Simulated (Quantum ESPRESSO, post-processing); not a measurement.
# GaN/Ga(1-x)Al(x)N (10-10) interfaces, on the lattice of GaN: a series in the share x of Al, part 2 of 2

What law, if any, do the results for GaN/Ga(1-x)Al(x)N (10-10) interfaces, on the lattice of GaN follow against the share x of Al?

Quantum ESPRESSO 7.5; plane-wave DFT, PBE, GBRV ultrasoft pseudopotentials.

So far. Step 5 (Relaxing cell and ions, 0.25):  The last row is no step: it is a fresh SCF in the final cell with a new plane-wave basis, +3 meV from the row before. Step 11 (Variable-cell relaxation, 0.5):  The last row is no step: it is a fresh SCF in the final cell with a new plane-wave basis, +4 meV from the row before.

**13. SCF with pw.x, 0.5**

System of this step: GaN/Ga(1-x)Al(x)N (10-10) superlattice, x = 2/4. The cell holds 32 atoms: 12 Ga, 16 N and 4 Al. Cell: a = 3.218 Å, b = 5.242 Å, c = 22.034 Å, α = 90.0°, β = 90.0°, γ = 90.0°. The structure's axis is c.

m1.scf.in

```
&control
  prefix = 'm1.scf'
  outdir = './out'
  pseudo_dir = './pseudo'
  calculation = 'scf'
  tprnfor = .true.
/
&system
  ibrav = 0
  nat = 32
  ntyp = 3
  ecutwfc = 40
  ecutrho = 200
  occupations = 'smearing'
  smearing = 'fd'
  degauss = 0.002
/
&electrons
  conv_thr = 1e-08
  mixing_beta = 0.4
  electron_maxstep = 160
  mixing_mode = 'TF'
  mixing_ndim = 12
/
ATOMIC_SPECIES
  Ga  69.7230  ga_pbe_v1.4.uspp.F.UPF
  N   14.0070  n_pbe_v1.2.uspp.F.UPF
  Al  26.9815  al_pbe_v1.uspp.F.UPF
CELL_PARAMETERS angstrom
  3.21752206800000 0.00000000000000 0.00000000000000
  0.00000000000000 5.24166076800000 0.00000005600000
  0.00000000000000 0.00000000000000 22.03438667200000
ATOMIC_POSITIONS crystal
  Ga  0.500000000000 0.500139361300 0.000000000000
  N   0.500000000000 0.876860436800 -0.000000314909
  Ga  0.000000000000 0.000139495500 0.042152666133
  N   0.000000000000 0.376860640500 0.042152886906
  Ga  0.000000000000 0.500139531900 0.126459232997
  N   0.000000000000 0.876860670000 0.126459015892
  Ga  0.500000000000 0.000139393900 0.168611901634
  N   0.500000000000 0.376860470200 0.168612216139
[... 20 atom lines left out ...]
  Al  0.000000000000 0.499617055600 0.876459301356
  N   0.000000000000 0.868206162100 0.876936339904
  Ga  0.500000000000 0.001404168500 0.917375534262
  N   0.500000000000 0.384772606800 0.916993346508
K_POINTS automatic
  6 5 1 0 0 0
```

Launch:

```sh
$ OMP_NUM_THREADS=1 mpirun -n 4 pw.x -nk 2 -in m1.scf.in > m1.scf.out
```

Elapsed: 13 min, on 4 MPI ranks of Arm Neoverse V1, shared host; peak memory 1.3 GiB; 51 min of CPU time.

Numbers from this step:

| Item | Value |
| --- | --- |
| free energy | -72583.0958 eV |
| Fermi energy | 10.81 eV |

**14. The line-up**

This step gave:

```
mean potential in the stack, first crystal                       : 3.929 eV
slope of the running mean in the stack, first crystal            : -1.81e-4 eV/Å
mean potential in the stack, second crystal                      : 3.895 eV
valence top over the bulk's mean potential, second crystal       : 5.500 eV
conduction bottom over the bulk's mean potential, second crystal : 7.889 eV
slope of the running mean in the stack, second crystal           : 3.88e-4 eV/Å
period along the stack, second crystal                           : 5.444 Å
```

**15. Relaxing cell and ions, 0.75**

System of this step: Ga(1-x)Al(x)N, x = 3/4, ordered (10-10) cell. Symmetry: Pm, No. 6, monoclinic system. The conventional cell has a = 5.242 Å, b = 3.218 Å, c = 5.573 Å, α = 90.00°, β = 90.00°, γ = 90.00°. Nearest to Al lie 4 N at 1.97 to 1.98 Å. N has 1 Ga at 1.97 Å and 3 Al at 1.97 to 1.98 Å nearest. Nearest to N lie 4 Al at 1.97 to 1.98 Å. N has 2 Al at 1.97 to 1.98 Å and 2 Ga at 1.97 Å nearest. Farther neighbours and most contacts between anions are not listed.

m2.relax.in

```
&control
  prefix = 'm2.relax'
  outdir = './out'
  pseudo_dir = './pseudo'
  nstep = 70
  forc_conv_thr = 0.0004
  calculation = 'vc-relax'
/
&system
  ibrav = 0
  nat = 8
  ntyp = 3
  ecutwfc = 48
  ecutrho = 240
  occupations = 'smearing'
  smearing = 'fd'
  degauss = 0.002
/
&electrons
  conv_thr = 1e-09
  mixing_beta = 0.4
  electron_maxstep = 120
/
&ions
/
&cell
  cell_dofree = 'z'
  press_conv_thr = 0.4
/
ATOMIC_SPECIES
  Al  26.9815  al_pbe_v1.uspp.F.UPF
  N   14.0070  n_pbe_v1.2.uspp.F.UPF
  Ga  69.7230  ga_pbe_v1.4.uspp.F.UPF
CELL_PARAMETERS angstrom
  3.21752206800000 0.00000000000000 0.00000000000000
  0.00000000000000 5.24166076800000 0.00000000000000
  0.00000000000000 0.00000000000000 5.57290628000000
ATOMIC_POSITIONS crystal
  Al  0.500000000000 0.500000000000 0.166666666700
  N   0.500000000000 0.877000000000 0.166666666700
  Al  0.000000000000 0.000000000000 0.333333333300
  N   0.000000000000 0.377000000000 0.333333333300
  Al  0.000000000000 0.500000000000 0.666666666700
  N   0.000000000000 0.877000000000 0.666666666700
  Ga  0.500000000000 0.000000000000 0.833333333300
  N   0.500000000000 0.377000000000 0.833333333300
K_POINTS automatic
  5 3 3 0 0 0
```

Launch:

```sh
$ OMP_NUM_THREADS=1 mpirun -n 4 pw.x -nk 2 -in m2.relax.in > m2.relax.out
```

Wall time 1.8 min (4 MPI ranks); peak memory 0.38 GiB; 7 min of CPU time.

The steps of the relaxation:

```csv
step,energy less that of the first step (eV),largest force (eV/Å),volume (Å³)
1,0.0000,1.0400,93.99
2,-0.1331,0.6998,92.23
3,-0.1805,0.2738,90.76
4,-0.1868,0.1725,90.76
5,-0.1888,0.0562,90.80
6,-0.1890,0.0355,90.79
7,-0.1891,0.0304,90.77
8,-0.1892,0.0266,90.76
9,-0.1893,0.0222,90.76
10,-0.1893,0.0129,90.76
11,-0.1893,0.0083,90.77
12,-0.1854,0.0082,90.77
```

```csv
cell as run,before,after,change
a (Å),3.218,3.218,+0.0 %
b (Å),5.242,5.242,+0.0 %
c (Å),5.573,5.382,-3.4 %
volume (Å³/atom),11.75,11.35,-3.4 %
```

The atoms that moved most (Å, as changes of fractional coordinates times the final cell):

```csv
atom,dx,dy,dz,length
N2,0.000,-0.019,0.061,0.064
N8,0.000,0.054,-0.015,0.056
N6,0.000,-0.031,-0.025,0.040
N4,0.000,-0.016,-0.018,0.024
Al1,0.000,-0.001,0.015,0.015
Ga7,0.000,0.009,-0.005,0.010
Al3,0.000,0.001,-0.007,0.007
Al5,0.000,0.003,-0.005,0.006
```

 The last row is no step: it is a fresh SCF in the final cell with a new plane-wave basis, +4 meV from the row before.

This step gave:

```
free energy  : -7029.9169 eV
Fermi energy : 9.534 eV
```

**16. SCF with pw.x, 0.75**

m2.bulk.in

```
&control
  prefix = 'm2.bulk'
  outdir = './out'
  pseudo_dir = './pseudo'
  calculation = 'scf'
  tprnfor = .true.
/
&system
  ibrav = 0
  nat = 8
  ntyp = 3
  ecutwfc = 40
  ecutrho = 200
  occupations = 'smearing'
  smearing = 'fd'
  degauss = 0.002
  nbnd = 28
/
&electrons
  conv_thr = 1e-09
  mixing_beta = 0.4
  electron_maxstep = 120
/
ATOMIC_SPECIES
  Al  26.9815  al_pbe_v1.uspp.F.UPF
  N   14.0070  n_pbe_v1.2.uspp.F.UPF
  Ga  69.7230  ga_pbe_v1.4.uspp.F.UPF
CELL_PARAMETERS angstrom
  3.21752206800000 0.00000000000000 0.00000000000000
  0.00000000000000 5.24166076800000 0.00000000000000
  0.00000000000000 0.00000000000000 5.38205224100000
ATOMIC_POSITIONS crystal
  Al  0.500000000000 0.499769631200 0.169383353100
  N   0.500000000000 0.873420413600 0.177990219600
  Al  0.000000000000 0.000209525700 0.331988165600
  N   0.000000000000 0.373985255900 0.329953594500
  Al  0.000000000000 0.500487883300 0.665720278400
  N   0.000000000000 0.870997971400 0.662025854600
  Ga  0.500000000000 0.001797031300 0.832476805600
  N   0.500000000000 0.387332287600 0.830461728800
K_POINTS automatic
  10 6 6 0 0 0
```

Launch:

```sh
$ OMP_NUM_THREADS=1 mpirun -n 4 pw.x -nk 4 -in m2.bulk.in > m2.bulk.out
```

Run time: 43 s. Hardware: 4 MPI ranks; peak memory 0.46 GiB; 2.9 min of CPU time.

Read from the output:

* free energy: -7029.8881 eV
* Fermi energy: 9.098 eV
* valence top, on the run's zero: 7.469 eV
* conduction bottom, on the run's zero: 10.40 eV
* gap by band count: 2.931 eV

**17. SCF with pw.x, 0.75**

System of this step: GaN/Ga(1-x)Al(x)N (10-10) superlattice, x = 3/4. The cell holds 32 atoms: 10 Ga, 16 N and 6 Al. Cell: a = 3.218 Å, b = 5.242 Å, c = 21.910 Å, α = 90.0°, β = 90.0°, γ = 90.0°. The structure's axis is c.

m2.scf.in

```
&control
  prefix = 'm2.scf'
  outdir = './out'
  pseudo_dir = './pseudo'
  calculation = 'scf'
  tprnfor = .true.
/
&system
  ibrav = 0
  nat = 32
  ntyp = 3
  ecutwfc = 40
  ecutrho = 200
  occupations = 'smearing'
  smearing = 'fd'
  degauss = 0.002
/
&electrons
  conv_thr = 1e-08
  mixing_beta = 0.4
  electron_maxstep = 160
  mixing_mode = 'TF'
  mixing_ndim = 12
/
ATOMIC_SPECIES
  Ga  69.7230  ga_pbe_v1.4.uspp.F.UPF
  N   14.0070  n_pbe_v1.2.uspp.F.UPF
  Al  26.9815  al_pbe_v1.uspp.F.UPF
CELL_PARAMETERS angstrom
  3.21752206800000 0.00000000000000 0.00000000000000
  0.00000000000000 5.24166076800000 0.00000005600000
  0.00000000000000 0.00000000000000 21.90991704200000
ATOMIC_POSITIONS crystal
  Ga  0.500000000000 0.500139361300 0.000000000000
  N   0.500000000000 0.876860436800 -0.000000316698
  Ga  0.000000000000 0.000139495500 0.042392134259
  N   0.000000000000 0.376860640500 0.042392356285
  Ga  0.000000000000 0.500139531900 0.127177644386
  N   0.000000000000 0.876860670000 0.127177426048
  Ga  0.500000000000 0.000139393900 0.169569781163
  N   0.500000000000 0.376860470200 0.169570097454
[... 20 atom lines left out ...]
  Al  0.000000000000 0.500487883300 0.876277898510
  N   0.000000000000 0.870997971400 0.875370383349
  Ga  0.500000000000 0.001797031300 0.917240734618
  N   0.500000000000 0.387332287600 0.916745741935
K_POINTS automatic
  6 5 1 0 0 0
```

Launch:

```sh
$ OMP_NUM_THREADS=1 mpirun -n 4 pw.x -nk 2 -in m2.scf.in > m2.scf.out
```

The job ended after 11 min (4 MPI ranks; peak memory 1.2 GiB; 44 min of CPU time).

This step gave:

```
free energy  : -61467.2014 eV
Fermi energy : 10.50 eV
```

**18. The line-up**

This step gave:

| Property | Result |
| --- | --- |
| mean potential in the stack, first crystal | 3.477 eV |
| slope of the running mean in the stack, first crystal | -0.001665 eV/Å |
| mean potential in the stack, second crystal | 3.530 eV |
| valence top over the bulk's mean potential, second crystal | 5.222 eV |
| conduction bottom over the bulk's mean potential, second crystal | 8.154 eV |
| slope of the running mean in the stack, second crystal | 0.001741 eV/Å |
| period along the stack, second crystal | 5.382 Å |

**19. Variable-cell relaxation, 1**

System of this step: Ga(1-x)Al(x)N, x = 4/4, ordered (10-10) cell. The structure is hexagonal, space group P6_3mc (No. 186). The conventional cell has a = 3.218 Å, b = 3.218 Å, c = 5.242 Å, α = 90.00°, β = 90.00°, γ = 120.00°. Nearest to Al lie 4 N at 1.97 to 1.98 Å. Nearest to N lie 4 Al at 1.97 to 1.98 Å. Farther neighbours and most contacts between anions are not listed.

m3.relax.in

```
&control
  prefix = 'm3.relax'
  outdir = './out'
  pseudo_dir = './pseudo'
  nstep = 70
  forc_conv_thr = 0.0004
  calculation = 'vc-relax'
/
&system
  ibrav = 0
  nat = 8
  ntyp = 2
  ecutwfc = 48
  ecutrho = 240
  occupations = 'smearing'
  smearing = 'fd'
  degauss = 0.002
/
&electrons
  conv_thr = 1e-09
  mixing_beta = 0.4
  electron_maxstep = 120
/
&ions
/
&cell
  cell_dofree = 'z'
  press_conv_thr = 0.4
/
ATOMIC_SPECIES
  Al  26.9815  al_pbe_v1.uspp.F.UPF
  N   14.0070  n_pbe_v1.2.uspp.F.UPF
CELL_PARAMETERS angstrom
  3.21752206800000 0.00000000000000 0.00000000000000
  0.00000000000000 5.24166076800000 0.00000000000000
  0.00000000000000 0.00000000000000 5.57290628000000
ATOMIC_POSITIONS crystal
  Al  0.500000000000 0.500000000000 0.166666666700
  N   0.500000000000 0.877000000000 0.166666666700
  Al  0.000000000000 0.000000000000 0.333333333300
  N   0.000000000000 0.377000000000 0.333333333300
  Al  0.000000000000 0.500000000000 0.666666666700
  N   0.000000000000 0.877000000000 0.666666666700
  Al  0.500000000000 0.000000000000 0.833333333300
  N   0.500000000000 0.377000000000 0.833333333300
K_POINTS automatic
  5 3 3 0 0 0
```

Launch:

```sh
$ OMP_NUM_THREADS=1 mpirun -n 4 pw.x -nk 2 -in m3.relax.in > m3.relax.out
```

Elapsed: 53 s, on 4 MPI ranks; peak memory 0.27 GiB.

Step by step:

```
step  energy less that of the first step (eV)  largest force (eV/Å)  volume (Å³)
   1                                   0.0000                0.0969        93.99
   2                                  -0.1511                0.1827        91.66
   3                                  -0.1863                0.2465        89.98
   4                                  -0.1923                0.1425        89.88
   5                                  -0.1948                0.0252        89.81
   6                                  -0.1949                0.0282        89.80
   7                                  -0.1951                0.0275        89.80
   8                                  -0.1953                0.0215        89.79
   9                                  -0.1954                0.0102        89.79
  10                                  -0.1929                0.0102        89.79
```

| cell as run | before | after | change |
| --- | --- | --- | --- |
| a (Å) | 3.218 | 3.218 | +0.0 % |
| b (Å) | 5.242 | 5.242 | +0.0 % |
| c (Å) | 5.573 | 5.324 | -4.5 % |
| volume (Å³/atom) | 11.75 | 11.22 | -4.5 % |

The atoms that moved most (Å, as changes of fractional coordinates times the final cell):

```
atom     dx      dy      dz  length
  N4  0.000  -0.003  -0.023   0.023
  N6  0.000  -0.003   0.023   0.023
  N8  0.000  -0.003  -0.023   0.023
  N2  0.000  -0.003   0.023   0.023
 Al7  0.000   0.003  -0.006   0.007
 Al1  0.000   0.003   0.006   0.007
 Al5  0.000   0.003   0.006   0.007
 Al3  0.000   0.003  -0.006   0.007
```

 The last row is no step: it is a fresh SCF in the final cell with a new plane-wave basis, +2 meV from the row before.

This step gave:

```
free energy  : -1471.9136 eV
Fermi energy : 8.854 eV
```

**20. SCF with pw.x, 1**

m3.bulk.in

```
&control
  prefix = 'm3.bulk'
  outdir = './out'
  pseudo_dir = './pseudo'
  calculation = 'scf'
  tprnfor = .true.
/
&system
  ibrav = 0
  nat = 8
  ntyp = 2
  ecutwfc = 40
  ecutrho = 200
  occupations = 'smearing'
  smearing = 'fd'
  degauss = 0.002
  nbnd = 20
/
&electrons
  conv_thr = 1e-09
  mixing_beta = 0.4
  electron_maxstep = 120
/
ATOMIC_SPECIES
  Al  26.9815  al_pbe_v1.uspp.F.UPF
  N   14.0070  n_pbe_v1.2.uspp.F.UPF
CELL_PARAMETERS angstrom
  3.21752206800000 0.00000000000000 0.00000000000000
  0.00000000000000 5.24166076800000 0.00000000000000
  0.00000000000000 0.00000000000000 5.32381458200000
ATOMIC_POSITIONS crystal
  Al  0.500000000000 0.500559632600 0.167794876200
  N   0.500000000000 0.876440369600 0.170949896600
  Al  0.000000000000 0.000559627700 0.332205123800
  N   0.000000000000 0.376440369900 0.329050100700
  Al  0.000000000000 0.500559627600 0.667794876300
  N   0.000000000000 0.876440370300 0.670949899300
  Al  0.500000000000 0.000559632800 0.832205123700
  N   0.500000000000 0.376440369400 0.829050103400
K_POINTS automatic
  10 6 6 0 0 0
```

Launch:

```sh
$ OMP_NUM_THREADS=1 mpirun -n 4 pw.x -nk 4 -in m3.bulk.in > m3.bulk.out
```

Wall time 26 s (4 MPI ranks); peak memory 0.35 GiB.

Numbers from this step:

| Property | Result |
| --- | --- |
| free energy | -1471.9163 eV |
| Fermi energy | 8.852 eV |
| valence top, on the run's zero | 6.434 eV |
| conduction bottom, on the run's zero | 9.879 eV |
| gap by band count | 3.445 eV |

**21. SCF with pw.x, 1**

System of this step: GaN/Ga(1-x)Al(x)N (10-10) superlattice, x = 4/4. The cell holds 32 atoms: 8 Ga, 16 N and 8 Al. Cell: a = 3.218 Å, b = 5.242 Å, c = 21.793 Å, α = 90.0°, β = 90.0°, γ = 90.0°. The structure's axis is c.

m3.scf.in

```
&control
  prefix = 'm3.scf'
  outdir = './out'
  pseudo_dir = './pseudo'
  calculation = 'scf'
  tprnfor = .true.
/
&system
  ibrav = 0
  nat = 32
  ntyp = 3
  ecutwfc = 40
  ecutrho = 200
  occupations = 'smearing'
  smearing = 'fd'
  degauss = 0.002
/
&electrons
  conv_thr = 1e-08
  mixing_beta = 0.4
  electron_maxstep = 160
  mixing_mode = 'TF'
  mixing_ndim = 12
/
ATOMIC_SPECIES
  Ga  69.7230  ga_pbe_v1.4.uspp.F.UPF
  N   14.0070  n_pbe_v1.2.uspp.F.UPF
  Al  26.9815  al_pbe_v1.uspp.F.UPF
CELL_PARAMETERS angstrom
  3.21752206800000 0.00000000000000 0.00000000000000
  0.00000000000000 5.24166076800000 0.00000005600000
  0.00000000000000 0.00000000000000 21.79344172400000
ATOMIC_POSITIONS crystal
  Ga  0.500000000000 0.500139361300 0.000000000000
  N   0.500000000000 0.876860436800 -0.000000318391
  Ga  0.000000000000 0.000139495500 0.042618699543
  N   0.000000000000 0.376860640500 0.042618922756
  Ga  0.000000000000 0.500139531900 0.127857346875
  N   0.000000000000 0.876860670000 0.127857127369
  Ga  0.500000000000 0.000139393900 0.170476048949
  N   0.500000000000 0.376860470200 0.170476366931
[... 20 atom lines left out ...]
  Al  0.000000000000 0.500559627600 0.877857415814
  N   0.000000000000 0.876440370300 0.878628141139
  Al  0.500000000000 0.000559632800 0.918020400790
  N   0.500000000000 0.376440369400 0.917249676125
K_POINTS automatic
  6 5 1 0 0 0
```

Launch:

```sh
$ OMP_NUM_THREADS=1 mpirun -n 4 pw.x -nk 2 -in m3.scf.in > m3.scf.out
```

Elapsed: 9.6 min, on 4 MPI ranks; peak memory 1.2 GiB; 39 min of CPU time.

This step gave:

| Property | Result |
| --- | --- |
| free energy | -50351.2702 eV |
| Fermi energy | 9.941 eV |

**22. The line-up**

This step gave:

```
mean potential in the stack, first crystal                       : 3.112 eV
slope of the running mean in the stack, first crystal            : 4.61e-4 eV/Å
mean potential in the stack, second crystal                      : 3.061 eV
valence top over the bulk's mean potential, second crystal       : 5.051 eV
conduction bottom over the bulk's mean potential, second crystal : 8.496 eV
slope of the running mean in the stack, second crystal           : -9.44e-4 eV/Å
period along the stack, second crystal                           : 5.324 Å
```

**23. The series side by side**

The series in one table:

```
the share x of Al  valence offset (eV)  conduction offset (eV)  gap of the second crystal on the mesh (eV)  period of the second crystal (Å)
             0.25              -0.2525                  0.1249                                       2.117                             5.506
              0.5               -0.243                  0.4071                                       2.389                             5.444
             0.75              -0.4333                  0.7588                                       2.931                             5.382
                1              -0.7075                  0.9984                                       3.445                             5.324
```

**24. Worked from the printed numbers**

For the member at 1: valence offset = (5.051 + 3.061) − (5.708 + 3.112) = -0.708 eV, each valence top over its crystal's mean potential plus that mean in the stack.

A least-squares line through the valence offset has a slope of -0.622 eV per unit of the series and misses single members by up to 0.088 eV.

**25. Outcome**

| Item | Value |
| --- | --- |
| valence offset, at 0.25 and at 1 | -0.25, -0.71 eV |
| conduction offset, at 0.25 and at 1 | 0.12, 1.00 eV |
| gap of the second crystal on the mesh, at 0.25 and at 1 | 2.12, 3.45 eV |
| period of the second crystal, at 0.25 and at 1 | 5.51, 5.32 Å |

The series holds 4 members (PBE, GBRV ultrasoft). From 0.25 to 1 the valence offset goes from -0.25 to -0.71 eV by way of -0.24 at 0.5. From 0.25 to 1 the conduction offset rises from 0.12 to 1.00 eV. From 0.25 to 1 the gap of the second crystal on the mesh rises from 2.12 to 3.45 eV. From 0.25 to 1 the period of the second crystal falls from 5.51 to 5.32 Å. Ordered cells stand for random alloys; interfaces are abrupt and unrelaxed; gaps of this level are too small; no spin-orbit coupling; edges are those of the mesh.

[Logs are printed without paths, hosts, clocks, repeated set-up lines and the standing remarks that a program may print on its own settings, such as how far it seeks lower states.]

[Hosts, paths, dates, database ids (printed as entryN), source tags and the programs' standing remarks are cut or masked in the printed files.]

[Maps of the electrostatic potential energy from the unnamed code leave out the sawtooth potential of an applied field or a dipole correction, so their vacuum need not be flat; planar profiles and work functions include it.]
